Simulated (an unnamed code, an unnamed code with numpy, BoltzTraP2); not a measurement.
# CsKF2 (invented, alpha-NaFeO2 type): Seebeck coefficient, 900 K against p-type doping, fitted and tested on a withheld row

System: CsKF2 (invented, alpha-NaFeO2 type), 1 K, 1 Cs and 2 F in the cell, space group R-3m. Cell as run: a = 7.108, b = 7.108, c = 7.108 Å, angles 33.3, 33.3, 33.3°, 4 atoms. From the study “Band extrema and thermoelectric coefficients of CsKF2 (invented, alpha-NaFeO2 type)”.

Method: DFT PBE, scalar-relativistic, plane waves, PAW (unnamed code). Settings shared by all rows: cutoff 420 eV. Semilocal functionals usually give gaps that are too small, and light masses that are too light along with them. Spin–orbit coupling is left out, which can shift and split bands of the heavier elements. The structure was built on a prototype and is not known to exist; its stability against other structures was not tested.

Boltzmann transport in rigid bands with a constant relaxation time, without phonon drag. Mean of the diagonal.

The table, with one value held back:

| p-type doping (cm⁻³) | Seebeck coefficient, 900 K (μV/K) |
| --- | --- |
| 1.000e17 | 1191.3 |
| 1.000e18 | 992.9 |
| 3.000e18 | ? |
| 1.000e19 | 794.4 |
| 3.000e19 | 699.8 |
| 1.000e20 | 596.0 |
| 3.000e20 | 501.1 |
| 1.000e21 | 396.8 |

What Seebeck coefficient, 900 K should the row at p-type doping = 3.000e18 cm⁻³ hold? Fit a suitable law to the other rows.

**Law.** For a non-degenerate semiconductor the Seebeck coefficient moves by (k/e) ln 10 = 198 μV/K for each decade of carriers, a straight line in log10 n. Only rows with |S| over 200 μV/K (a picked bound, near the onset of degeneracy) and past any maximum of |S| are used. In symbols, S = c0 + c1 log10 n, with Seebeck coefficient, 900 K in μV/K.

**Fit.** Least squares on 7 rows: the means are 19.2791 for log10 n and 738.9 for the value; the sums about the means are Sxx = 11.8636 and Sxy = -2355.78. So c1 = Sxy/Sxx = -198.572 and c0 = 738.9 − c1 × 19.2791 = 4567.2.

| p-type doping (cm⁻³) | log10 n | computed | fit | computed − fit |
| --- | --- | --- | --- | --- |
| 1.000e17 | 17 | 1191.3 | 1191.48 | -0.18 |
| 1.000e18 | 18 | 992.9 | 992.90 | 0.00 |
| 1.000e19 | 19 | 794.4 | 794.33 | 0.07 |
| 3.000e19 | 19.477 | 699.8 | 699.61 | 0.19 |
| 1.000e20 | 20 | 596.0 | 595.76 | 0.24 |
| 3.000e20 | 20.477 | 501.1 | 501.04 | 0.06 |
| 1.000e21 | 21 | 396.8 | 397.19 | -0.39 |

The slope is -199 μV/K a decade, 100 % of the non-degenerate 198.

**Prediction.** At p-type doping = 3.000e18 cm⁻³, log10 n = 18.477, so the law predicts 898.19 μV/K. The computed value is 898.2 μV/K, within one unit of its last digit of the prediction. The row lies between fitted rows, so this is an interpolation. The miss is of the size of the rounding of the printed values.

Measured cost of this study's runs, whether or not they are used above (unnamed code, PBE, CsKF2, 4 atoms, cutoff 420 eV), all on 2 threads of Intel Xeon Platinum 8488C (Sapphire Rapids), shared host:

| run | k-mesh | dense mesh | runs | wall time |
| --- | --- | --- | --- | --- |
| SCF | 6×6×6 | – | 1 | 2.3 s |
| cell relaxation | 6×6×6 | – | 1 | 5 s |
| cell relaxation | 9×9×9 | – | 2 | 12 to 19 s each |
| SCF, dense-mesh levels and bands, from a saved state | 9×9×9 | 18×18×18 | 1 | 22 s |
| SCF and states at listed k-points, from a saved state | 9×9×9 | – | 3 | 4.1 to 10 s each |

[Hosts, paths, dates, database ids (printed as entryN), source tags and the programs' standing remarks are cut or masked in the printed files.]
